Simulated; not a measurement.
# Screened interactions in RuSe2 (1T sheet)

Wanted: the parameters of a Hubbard-Kanamori model for RuSe2 (1T sheet).

Main program and level: unnamed code; non-magnetic LDA, then constrained RPA, plane waves, PAW.

**1. The structure**

The cell holds 3 atoms: 1 Ru and 2 Se. Cell: a = 3.488 Å, b = 3.488 Å, c = 29.947 Å, α = 90.0°, β = 90.0°, γ = 120.0°. Vacuum lies along c.

The structure was relaxed with LDA. The structure was generated from a model, not taken from a measurement. At the settings of the band run the largest force is still 0.07 eV/Å. The runs that relaxed it are not among those shown. The program's search for lower electronic states was switched off, so nothing shows that the state found is the lowest. The default PAW set here is soft_2. Its files were made with PBE. The Coulomb interaction is cut off across the vacuum.

**2. LDA bands and orbital weights**

This step: DFT, LDA, plane waves, PAW.

File input.yaml:

```yaml
crystal:
  lattice:
    - [0.0, 2.46623536, 2.46623536]
    - [2.46623536, -2.46623536, 0.0]
    - [17.28985399, 17.28985399, -17.28985399]
  atoms:
    - { symbol: Ru, position: [0.0, 0.0, 0.3184544851] }
    - { symbol: Se, position: [0.3333333333, 0.6666666667, 0.3651973607] }
    - { symbol: Se, position: [0.6666666667, 0.3333333333, 0.2717116095] }
  periodic: [true, true, false]
kpoints:
  mp_grid: { grid: [12, 12, 1] }
  band_path:
    path:
      - [0.0, 0.0, 0.0]
      - [0.5, 0.0, 0.0]
      - [0.33333333, 0.33333333, 0.0]
      - [0.0, 0.0, 0.0]
    npoints: 10
hamiltonian:
  xc: lda
scf:
  occupations: { method: gaussian, width: 0.08 }
  n_extra_bands: 19
  max_iter: 150
  lower_state_search: "off"
output:
  eigenvalues: true
  forces: true
  stress: true
  fatbands: true
  write_density: true
  write_potential: true
  elf: true
  volumetric_format: npy
```

Run with:

```
$ dft run input.yaml --threads 4 --pin off --max-ram 14745MiB --backend cpu --events-out ev --progress --plain --runs-dir out
```

Numbers of over 12 decimals in the logs are rounded to 6 here.

Log:

```text
scf.n_extra_bands = 19 over 24 filled bands (N_el = 48.0): the run solves 43 bands
Engine: dft, aarch64-unknown-linux-gnu
Pseudopotentials: kind: paw
Pseudopotential: Ru, paw, valence charge 16, recommended cutoff 420 eV (normal), Ru.paw
Pseudopotential: Se, paw, valence charge 16, recommended cutoff 420 eV (normal), Se.paw
Functional definition: SPW92
  exchange = slater_x
  correlation = pw_c
Crystal: 3 atoms, lattice volume = 315.487 Å³
Basis set: ecut = 420 eV, 6155 PW (Γ)
Bands: 43, of which v1, the nominal top of the filled ones, is band 24 counted from 1 (23 counted from 0)
Symmetry: 12 space group operations
Space group: P-3m1 (ITA 164), of the structure as read, at distance tolerance 6.8e-5 Å
k-points: 19 of 144
Non-local potential: Ru, projectors of the file, l = 0: 3, l = 1: 2, l = 2: 2, l = 3: 1
Non-local potential: Se, projectors of the file, l = 0: 2, l = 1: 2, l = 2: 3, l = 3: 1
PAW form: soft (Blöchl's): semilocal exchange-correlation on the pseudo side does not see the compensation charge
PAW frozen core: Ru, regenerated for the run's functional, and the local potential with it (the file was generated under x = pbe(κ = 0.804, μ = 0.219515), c = pbe(β = 0.066725))
PAW frozen core: Se, regenerated for the run's functional, and the local potential with it (the file was generated under x = pbe(κ = 0.804, μ = 0.219515), c = pbe(β = 0.066725))
PAW one-centre angular grid: Ru, 590 points (default); XC on 64 Gauss nodes
PAW one-centre angular grid: Se, 590 points (default); XC on 64 Gauss nodes
Initial density: superposition of atomic densities (neutral atoms: chi_scale 0, normalization atom), corrected by the library's trained network
Initial wavefunctions: pseudopotential atomic-orbital guess
Functional: x = slater, c = lda
SCF iter   1: F=—  HF=-16524.859006 eV  |F-HF|=—  |Δ(HF+E_count)|=         —  Δρ=3.29e-3  dr2=5.89e-2  ethr=1.77e-3  ⟨swp⟩=10.7  Hψ=5328  notcnv=0  defer=178
preconditioner: auto → LDOS  [metal: Δε(μ)=0.028 eV  Ē_g=13.087 eV  σ=0.080 eV  W_gap=0.19  n_scr=18 (ndim 8)  ℏωp=9.3 eV  f_vac=0.782  D(μ)=5.40/eV (n_scr^D=16)  β→1.0]
SCF iter   2: F=—  HF=-16524.846877 eV  |F-HF|=—  |Δ(HF+E_count)|=   1.21e-2  Δρ=2.44e-3  dr2=2.48e-2  ethr=1.23e-4  ⟨swp⟩=3.8  Hψ=1880  notcnv=0  defer=232
SCF iter   3: F=—  HF=-16524.844123 eV  |F-HF|=—  |Δ(HF+E_count)|=   2.75e-3  Δρ=1.20e-3  dr2=9.36e-3  ethr=5.17e-5  ⟨swp⟩=3.4  Hψ=1155  notcnv=0  defer=232
SCF iter   4: F=—  HF=-16524.843671 eV  |F-HF|=—  |Δ(HF+E_count)|=   4.52e-4  Δρ=7.45e-4  dr2=2.96e-3  ethr=1.95e-5  ⟨swp⟩=2.4  Hψ=876  notcnv=0  defer=232
SCF iter   5: F=—  HF=-16524.843347 eV  |F-HF|=—  |Δ(HF+E_count)|=   3.24e-4  Δρ=1.41e-4  dr2=8.90e-5  ethr=6.17e-6  ⟨swp⟩=2.2  Hψ=799  notcnv=0  defer=232
SCF iter   6: F=—  HF=-16524.843476 eV  |F-HF|=—  |Δ(HF+E_count)|=   1.29e-4  Δρ=3.03e-5  dr2=1.89e-6  ethr=1.85e-7  ⟨swp⟩=2.7  Hψ=1149  notcnv=0  defer=232
SCF iter   7: F=—  HF=-16524.843485 eV  |F-HF|=—  |Δ(HF+E_count)|=   8.98e-6  Δρ=8.37e-6  dr2=4.42e-7  ethr=3.94e-9  ⟨swp⟩=4.4  Hψ=1497  notcnv=0  defer=232
SCF iter   8: F=-16524.843486 eV  HF=-16524.843486 eV  |F-HF|=2.04e-8  |Δ(HF+E_count)|=   8.73e-7  Δρ=2.22e-6  dr2=1.07e-8  ethr=2.08e-10  ⟨swp⟩=31.3  Hψ=10264  notcnv=0
SCF 1 converged in 8 iterations: F = -16524.843486 eV  dr2 = 1.07e-8
  greatest PAW one-centre occupation: 1.000 electrons in one spin orbital (limit 2), on the Se atom at site 2 (counted from 0), in its partial waves of l = 2
NSCF: frozen V_eff on 31 k-points
WARN: The output density's exchange-correlation potential varies sharply where the density is thin. Do not read a vacuum level from v_tot or v_xc, or from such a field of the output density. On a cell that repeats whose density bears no net charge and no dipole along the vacuum's axis use v_es (v_loc + v_h of the components); under efield.dipole_correction with no amplitude use v_es + v_field, which holds any externa [...]
SCF converged after 8 iterations
Free energy (F): -16524.843486 eV
Harris-Foulkes:  -16524.843486 eV  (|F-HF|=2.04e-8)
Internal energy: -16524.823480 eV  (E = F + TS)
E sigma→0 (E₀):  -16524.833483 eV
Entropy (-TS):   -0.020005 eV (-6.668 meV/atom)
Fermi energy:    -5.163965 eV
--- Per-component energies (eV) ---
  E_band       = -1713.853678
  E_kinetic    = 754.643396
  E_local      = -126250.039722  (includes V_loc(G=0)·N_el)
  E_nonlocal   = -825.367950
  E_hartree    = 62421.776322
  E_xc         = -396.109964
  E_vxc        = -435.117361  (∫ρ·V_xc dr)
  E_paw        = -6997.594082  (= ΣΔE_a)
  E_vpaw       = 198.494241  (= ΣTr[D̂ρ^β])
  E_aug_tail   = -0.001456  (compensation charges beyond the density's cutoff)
  E_ewald      = 54762.863566
  E_core_change = 5.006409  (= ΣΔE_core)
  E_smearing   = -0.020005  (= −TS)
  E_closure    = -0.000000  (closes the sum)
  Σ components = -16524.843486   (vs F -16524.843486, Δ=0.00e0)
--- Forces (eV/Å), atoms counted from 1 ---
  atom   1  Ru     0.00000000     0.00000000     0.00000000
  atom   2  Se    -0.03945281    -0.03945281     0.03945281
  atom   3  Se     0.03945281     0.03945281    -0.03945281
  max |Σ_I F_I| component: 6.94e-18 eV/Å
--- 2D stress c σ (N/m, compression-positive) ---
        0.042352      -0.021176       0.021176
       -0.021176       0.042352       0.021176
        0.021176       0.021176       0.042352
  P = ½ c Tr σ = 0.0635 N/m
--- Band table (eV; the first three rows and the last of 19) ---
  k-point 0: bands = [... 20 lower, -6.9775, -6.8037, -5.8020, -5.2009, -5.2009, -1.8162 (-1.8162°), -1.8162 (-1.8162°), -0.7824 (-0.7829°), ... 15 higher]
  k-point 1: bands = [... 20 lower, -7.1251, -6.6060, -6.0865, -5.0994, -5.0777, -2.3764, -1.9449, -0.5888 (-0.5897°), ... 15 higher]
  k-point 2: bands = [... 20 lower, -7.3942, -6.4259, -6.2517, -4.9868, -4.9110, -3.2214, -2.1829, -0.1615 (-0.1629°), ... 15 higher]
  k-point 18: bands = [... 20 lower, -8.5448, -8.2731, -6.2794, -5.2285, -5.2285, -3.0282, -3.0282, 1.5145, ... 15 higher]
  ° read free of the cell's end (the report's vacuum.weakly_bound_levels)
```

It took 11 s on 4 threads of Arm Neoverse V1, shared host; peak memory 0.73 GiB; 44 s of CPU time.

The electronic bands at the labelled points (eV, zero at the Fermi level):

| point | band 22 | band 23 | band 24 | band 25 | band 26 | band 27 | band 28 | band 29 |
| --- | --- | --- | --- | --- | --- | --- | --- | --- |
| Γ | -1.64 | -0.64 | -0.04 | -0.04 | 3.35 | 3.35 | 4.38 | 4.77 |
| halfway | -1.46 | -1.18 | 0.18 | 0.19 | 1.76 | 2.87 | 5.47 | 5.75 |
| M | -1.77 | -1.72 | -0.79 | -0.25 | 3.05 | 3.14 | 5.41 | 5.62 |
| halfway | -2.48 | -1.05 | -0.44 | -0.14 | 2.10 | 2.89 | 6.24 | 6.66 |
| K | -3.11 | -1.12 | -0.06 | -0.06 | 2.14 | 2.14 | 6.68 | 7.76 |
| halfway | -1.30 | -1.19 | 0.12 | 0.13 | 1.85 | 2.38 | 5.88 | 5.98 |
| Γ | -1.64 | -0.64 | -0.04 | -0.04 | 3.35 | 3.35 | 4.38 | 4.77 |

Of the projections kept (Ru 4d, Se 4p), the largest for each band there; the rest of the weight can lie on other orbitals:

| point | band 22 | band 23 | band 24 | band 25 | band 26 | band 27 | band 28 | band 29 |
| --- | --- | --- | --- | --- | --- | --- | --- | --- |
| Γ | Se 4p 0.99 | Ru 4d 0.65 | Se 4p 0.99 | Se 4p 0.99 | Se 4p 0.67 | Se 4p 0.67 | Se 4p 0.03 | - |
| M | Se 4p 0.97 | Ru 4d 0.76 | Ru 4d 1.00 | Ru 4d 0.82 | Se 4p 0.61 | Se 4p 0.45 | Se 4p 0.14 | Se 4p 0.01 |
| K | Se 4p 0.98 | Ru 4d 0.90 | Ru 4d 0.67 | Ru 4d 0.67 | Se 4p 0.45 | Se 4p 0.45 | Se 4p 0.12 | Ru 4d 0.03 |
| Γ | Se 4p 0.99 | Ru 4d 0.65 | Se 4p 0.99 | Se 4p 0.99 | Se 4p 0.67 | Se 4p 0.67 | Se 4p 0.03 | - |

ELF in the ca plane at fractional y = 0.333, with atoms of Se within 0.2 Å of it. It is the smooth field of the valence electrons, not physical close to the nuclei.

Ten even steps from '0' (0.00) to '9' (0.89), each cell a mean:
```
00000000000000136888886322344431000000000000
00000000000001468998677521111100000000000000
00000000000002579995147620000000000000000000
00000000000002479996357621000000000000000000
00000000000001258998887421222210000000000000
00000000000000024677764222456543100000000000
00000000000000000123332222577775310000000000
00000000000000000001222332578876410000000000
00000000000000001345553222467764210000000000
```
Columns run along c (16.0 Å, from fractional 0.03 to 0.56 of the cell), rows up along a (3.5 Å). Atoms in or near the plane, at fractional coordinates: Se at (0.27, 0.67).

Electrostatic potential energy in the ca plane at fractional y = 0.333, with atoms of Se within 0.2 Å of it. With pseudopotentials it is smooth inside the atoms' cores, unlike the true potential.

Values in eV, 5 rows by 16 columns, each cell a mean:
```
  0   0   0   0   0   0  -8 -18  -9  -3  -3  -1   0   0   0   0
  0   0   0   0   0   0 -13 -15 -12  -2  -1  -1   0   0   0   0
  0   0   0   0   0   0  -8 -19  -9  -3  -3  -1   0   0   0   0
  0   0   0   0   0   0  -2  -5  -9  -9  -8  -1   0   0   0   0
  0   0   0   0   0   0  -1  -4  -9 -10  -9  -1   0   0   0   0
```
Columns run along c (16.0 Å, from fractional 0.03 to 0.56 of the cell; values clipped at the 3rd and 97th percentile), rows up along a (3.5 Å). Atoms in or near the plane, at fractional coordinates: Se at (0.27, 0.67).

**3. Constrained RPA: Ru t2g + anion p, bands v8 to c1, 6×6×1 mesh, medium accuracy**

Constrained RPA screens the interaction with every transition except those inside the target bands, which a later many-body model would treat itself.

This step: constrained RPA on LDA, plane waves, PAW.

input.yaml, the sections that differ from step 2:

```yaml
kpoints:
  mp_grid: { grid: [12, 12, 1] }
output:
  crpa:
    kmesh: [6, 6, 1]
    target_bands: [v8, c1]
    projections:
      - { species: Ru, l: d, shell: 4, orbitals: [dxz, dyz, dxy] }
      - { species: Se, l: p, shell: 4 }
  local_orbitals:
    kmesh: [12, 12, 1]
    orbitals:
      - { species: Ru, l: d, shell: 4, orbitals: [dxz, dyz, dxy] }
      - { species: Se, l: p, shell: 4 }
    window: { bands: [v8, c1] }
    seedname: lo
# crystal, hamiltonian, scf: as in step 2
```

Log:

```text
[...]
Crystal: 3 atoms, lattice volume = 315.487 Å³
Basis set: ecut = 420 eV, 6155 PW (Γ)
Bands: 43, of which v1, the nominal top of the filled ones, is band 24 counted from 1 (23 counted from 0)
Symmetry: 12 space group operations
[...]
k-points: 19 of 144
[...]
SCF iter   1: F=—  HF=-16524.859098 eV  |F-HF|=—  |Δ(HF+E_count)|=         —  Δρ=3.29e-3  dr2=5.89e-2  ethr=1.77e-3  ⟨swp⟩=10.7  Hψ=5328  notcnv=0  defer=178
[...]
SCF iter   8: F=-16524.843486 eV  HF=-16524.843486 eV  |F-HF|=2.03e-8  |Δ(HF+E_count)|=   8.69e-7  Δρ=2.20e-6  dr2=1.09e-8  ethr=2.08e-10  ⟨swp⟩=21.7  Hψ=6407  notcnv=0
SCF 1 converged in 8 iterations: F = -16524.843486 eV  dr2 = 1.09e-8
[...]
NSCF: frozen V_eff on 22 k-points
[...]
cRPA screening: q 1/36
cRPA screening: q 2/36
cRPA screening: q 6/36 (q-point 3)
cRPA screening: q 10/36 (q-point 4)
cRPA screening: q 12/36 (q-point 8)
cRPA screening: q 14/36 (q-point 9)
cRPA screening: q 18/36 (q-point 10)
cRPA screening: q 22/36 (q-point 11)
cRPA screening: q 26/36 (q-point 12)
cRPA screening: q 28/36 (q-point 15)
cRPA screening: q 30/36 (q-point 16)
cRPA screening: q 34/36 (q-point 17)
cRPA screening: q 36/36 (q-point 22)
SCF converged after 8 iterations
Free energy (F): -16524.843486 eV
[...]
Internal energy: -16524.823480 eV  (E = F + TS)
E sigma→0 (E₀):  -16524.833483 eV
Entropy (-TS):   -0.020005 eV (-6.668 meV/atom)
Fermi energy:    -5.163964 eV
[...]
--- Band table (eV; the first three rows and the last of 19) ---
  k-point 0: bands = [... 20 lower, -6.9775, -6.8037, -5.8020, -5.2009, -5.2009, -1.8162, -1.8162, -0.7824, ... 15 higher]
  k-point 1: bands = [... 20 lower, -7.1251, -6.6059, -6.0865, -5.0994, -5.0777, -2.3764, -1.9449, -0.5888, ... 15 higher]
  k-point 2: bands = [... 20 lower, -7.3942, -6.4259, -6.2517, -4.9868, -4.9110, -3.2214, -2.1829, -0.1615, ... 15 higher]
  k-point 18: bands = [... 20 lower, -8.5448, -8.2731, -6.2794, -5.2285, -5.2285, -3.0282, -3.0282, 1.5145, ... 15 higher]
  the weakly bound empty levels are not read free of the cell's end (no_gap_told)
--- cRPA (band scheme, projected local orbitals): target bands 17..25 (1-based), 9 Wannier function(s), 6×6×1 mesh, 50 bands' worth read of 55 solved, ecut_chi 136.0 eV, v(q+G=0) probe_charge, pair densities all_electron ---
  χ-basis size per q: N_G = 1113..1167
  window electrons = 16.0000, filled by tetrahedron_uncorrected; constrained ε̄⁻¹(q = 0, 0) head = 0.592362; min gauge Gram eig = 0.2973
  Kanamori averages over each shell's own Wannier functions (sites counted from 0, functions from 1):
  Each shell's averages of U are screened by what lies outside the whole window alone: parameters of one model of all the shells.
    Site 0, 4D, 3 of 5 d orbitals (Wannier functions 1, 2, 3; wannier90's mr 2, 3, 5):
      screened: U = 3.7706 eV, U' = 2.8995 eV, J = 0.4232 eV
      screened, to within: U = 9.2e-3 eV, U' = 9.2e-3 eV, J = 7.7e-4 eV
      bare: V = 14.9475 eV, V' = 13.7368 eV, J = 0.5927 eV
    Site 1, 4P, 3 of 3 p orbitals (Wannier functions 4, 5, 6; wannier90's mr 1, 2, 3):
      screened: U = 3.5085 eV, U' = 2.6387 eV, J = 0.2958 eV
      screened, to within: U = 6.9e-3 eV, U' = 6.9e-3 eV, J = 8.6e-4 eV
      bare: V = 10.6178 eV, V' = 8.9323 eV, J = 0.4910 eV
    Site 2, 4P, 3 of 3 p orbitals (Wannier functions 7, 8, 9; wannier90's mr 1, 2, 3):
      screened: U = 3.5085 eV, U' = 2.6387 eV, J = 0.2958 eV
      screened, to within: U = 6.9e-3 eV, U' = 6.9e-3 eV, J = 8.6e-4 eV
      bare: V = 10.6178 eV, V' = 8.9323 eV, J = 0.4910 eV
  Hermiticity witness max|P − P†| over intra, direct and exchange elements: 1.24e-14 eV (screened), 8.28e-17 eV (bare)
  Reality witness max|Im| over intra, direct and exchange elements: 2.83e-12 eV (screened), 6.74e-12 eV (bare)
```

It took 9.3 min on 4 threads; peak memory 2.1 GiB; 36 min of CPU time.

This step gave:

| Quantity | Value |
| --- | --- |
| U | 3.771 eV |
| U prime (inter-orbital) | 2.899 eV |
| J | 0.4232 eV |
| bare V | 14.95 eV |
| bare J | 0.5927 eV |
| stated bound on U | 0.009187 eV |
| U over bare V | 0.2523 |
| electrons in the window | 16.00 |
| head of the constrained inverse dielectric matrix | 0.5924 |
| least eigenvalue of the projection's overlap | 0.2973 |
| target functions | 9 |
| bands in the sums | 50 |
| r.m.s. miss of the model bands | 0.001970 eV |
| width of the target bands | 6.588 eV |
| weight of the projected orbitals in the window | 0.9568 |

On the Ru t2g shell, screening brings the on-site interaction from 14.9 eV down to U = 3.77 eV.

Kanamori averages over each shell's functions. Crpa shells, by row:

| site | element | shell | orbitals | U (eV) | U' (eV) | J (eV) | bare V (eV) | bare V' (eV) | bare J (eV) | bound on U (eV) |
| --- | --- | --- | --- | --- | --- | --- | --- | --- | --- | --- |
| 1 | Ru | 4D | 3 | 3.771 | 2.899 | 0.4232 | 14.95 | 13.74 | 0.5927 | 0.009187 |
| 2 | Se | 4P | 3 | 3.509 | 2.639 | 0.2958 | 10.62 | 8.932 | 0.491 | 0.006894 |
| 3 | Se | 4P | 3 | 3.509 | 2.639 | 0.2958 | 10.62 | 8.932 | 0.491 | 0.006894 |

Projected local orbitals of the target window. Electronic bands along the path, in eV, zero at the Fermi level; # counts the bands kept:

| point | #6 | #7 | #8 | #9 |
| --- | --- | --- | --- | --- |
| Γ | -1.64 | -0.64 | -0.04 | -0.04 |
| halfway | -1.46 | -1.18 | 0.18 | 0.19 |
| M | -1.77 | -1.72 | -0.79 | -0.25 |
| halfway | -2.48 | -1.05 | -0.44 | -0.14 |
| K | -3.11 | -1.12 | -0.06 | -0.06 |
| halfway | -1.30 | -1.19 | 0.12 | 0.13 |
| Γ | -1.64 | -0.64 | -0.04 | -0.04 |

The same for Kohn-Sham, solved directly:

| point | #6 | #7 | #8 | #9 |
| --- | --- | --- | --- | --- |
| Γ | -1.64 | -0.64 | -0.04 | -0.04 |
| M | -1.77 | -1.72 | -0.79 | -0.25 |
| K | -3.11 | -1.12 | -0.06 | -0.06 |
| Γ | -1.64 | -0.64 | -0.04 | -0.04 |

The first set of electronic bands as a text plot (rows in eV):

```
    0.1 | **************                   *********************
   -0.2 |*            ***********************     **            *
   -0.4 |               **        ***        *****
   -0.7 |***              ********             ***           ****
   -1.0 |   **  **                *******  ****   **  *******
   -1.3 |   ********           ***       **         *********
   -1.5 |***      ********    *                              ****
   -1.8 |***              ****                    **         ****
   -2.1 |   ****      ****  ***                ***         **
   -2.3 |       ********  **  ******                       **
   -2.6 |     **                **  **       **          **
   -2.9 |                         *   ***  **         ***
   -3.2 |                          *     **           ***
   -3.4 |       **                  ***********     **
   -3.7 |                           **     ***********
   -4.0 |         **  **************           ***
   -4.3 |     ******************    **       **   **  *******
   -4.5 |*****      **      **        **            **       ****
   -4.8 |     ******  ******  *****     *  **         *******
   -5.1 |       ****               ************************
   -5.4 |   ****    **                  *  **  ***         **
   -5.6 |***          **             ***     **              ****
   -5.9 |               **         **
   -6.2 |                 *********
         Γ                   M           K                      Γ
```

Onsite levels, by row:

| orbital | level less Fermi level (eV) |
| --- | --- |
| Ru1 dxz | -1.7 |
| Ru1 dyz | -1.7 |
| Ru1 dxy | -1.7 |
| Se2 pz | -3.219 |
| Se2 px | -3.219 |
| Se2 py | -3.219 |
| Se3 pz | -3.219 |
| Se3 px | -3.219 |
| Se3 py | -3.219 |

Largest distinct elements between sites. Hoppings, by row:

| from | to | cell | distance (Å) | t (eV) |
| --- | --- | --- | --- | --- |
| Se2 pz | Se3 pz | 1 1 0 | 4.905 | 1.014 |
| Se3 py | Ru1 dxy | 1 1 0 | 2.452 | 0.8296 |
| Ru1 dxz | Ru1 dxz | -1 -1 0 | 3.488 | -0.3718 |
| Se3 py | Se2 py | 1 0 0 | 3.449 | 0.3623 |
| Se2 px | Se2 px | 1 1 0 | 3.488 | 0.2706 |
| Se2 pz | Se2 px | -1 -1 0 | 3.488 | 0.2691 |
| Ru1 dxz | Se3 px | -2 -2 0 | 5.509 | 0.1191 |
| Ru1 dyz | Se3 px | 0 -1 0 | 4.264 | -0.099 |
| Ru1 dyz | Ru1 dyz | -1 -1 0 | 3.488 | 0.093 |
| Se2 pz | Se3 px | -1 -1 0 | 4.905 | 0.0896 |
| Se3 pz | Se2 pz | 1 0 0 | 3.449 | -0.0881 |
| Se2 pz | Se3 pz | 2 2 0 | 7.781 | 0.0845 |

(Continued in part 2 of 2.)

[Paths, hosts, dates, memory and timing lines, banners, echoed tables and standing remarks are left out of the program output.]

[Logs are printed without paths, hosts, clocks, repeated set-up lines and the standing remarks that a program may print on its own settings, such as how far it seeks lower states.]

[Runs of the session that timed out or met a known fault of the program may be left out.]

[Hosts, paths, dates, database ids (printed as entryN), source tags and the programs' standing remarks are cut or masked in the printed files.]
